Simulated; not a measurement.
# 2H-MoSSe 5 layers, 2H (AA'): dipole of the cell against applied field, fitted and tested on a withheld row

System: 2H-MoSSe 5 layers, 2H (AA'), 5 Se, 5 Mo and 5 S in the cell. Cell as run: a = 3.213, b = 3.213, c = 46.041 Å, angles 90.0, 90.0, 120.0°, 15 atoms. From the study “5-layer 2H-MoSSe (2H stacking) in a perpendicular field”.

Method: plane-wave DFT, PBE-D3(BJ), built-in PAW; response to a field along the normal, atoms held. The program's warnings: xc potential rough in thin density. There is no gap over 0.03 eV, with or without the field. The main runs have no spin polarisation; a magnetic state could lie lower and would change these results. Spin-orbit coupling is left out, which matters for the bands of elements this heavy.

Results; the value marked ? is withheld:

| applied field (V/Å) | dipole of the cell (e·Å) |
| --- | --- |
| -0.1 | -0.2541 |
| 0 | -0.1061 |
| 0.1 | ? |
| 0.2 | 0.1905 |
| 0.3 | 0.3390 |

Choose a law, fit it, and give the withheld dipole of the cell (applied field = 0.1 V/Å).

**Law.** In a weak field the induced dipole is proportional to the field, so the points should lie on a straight line whose intercept is the permanent dipole. In symbols, p = c0 + c1 F, with dipole of the cell in e·Å.

**Fit.** Least squares on 4 rows: the means are 0.1 for F and 0.042325 for the value; the sums about the means are Sxx = 0.1 and Sxy = 0.14828. So c1 = Sxy/Sxx = 1.4828 and c0 = 0.042325 − c1 × 0.1 = -0.105955.

| applied field (V/Å) | computed | fit | computed − fit |
| --- | --- | --- | --- |
| -0.1 | -0.2541 | -0.25423 | 0.00013 |
| 0 | -0.1061 | -0.10595 | -0.00015 |
| 0.2 | 0.1905 | 0.19060 | -0.00010 |
| 0.3 | 0.3390 | 0.33888 | 0.00012 |

The slope, 1.48 e Å²/V, is the response of the cell; times 14.40 eV Å it is a polarisability volume α of 21.4 Å³. Over the cell's area of 8.941 Å², 4πα/A = 30 Å, which in a slab model is d (1 − 1/ε).

**Prediction.** At applied field = 0.1 V/Å the law predicts 0.04233 e·Å. The computed value is 0.0421 e·Å, 0.00023 below the prediction. The row lies between fitted rows, so this is an interpolation. The miss is 1.8 times the rms residual of the fit, 0.00013.

Measured cost of this study's runs, whether or not they are used above (PBE-D3(BJ), MoSeS, 15 atoms, k-mesh 18×18×1, cutoff 420 eV), all on 4 threads of Arm Neoverse V1, shared host:

| run | runs | wall time |
| --- | --- | --- |
| SCF, bands and DOS | 1 | 2.7 min |
| SCF and bands | 4 | 3.4 to 3.9 min each |

[Hosts, paths, dates, database ids (printed as entryN), source tags and the programs' standing remarks are cut or masked in the printed files.]

[Maps of the electrostatic potential energy from the program leave out the sawtooth potential of an applied field or a dipole correction, so their vacuum need not be flat; planar profiles and work functions include it.]
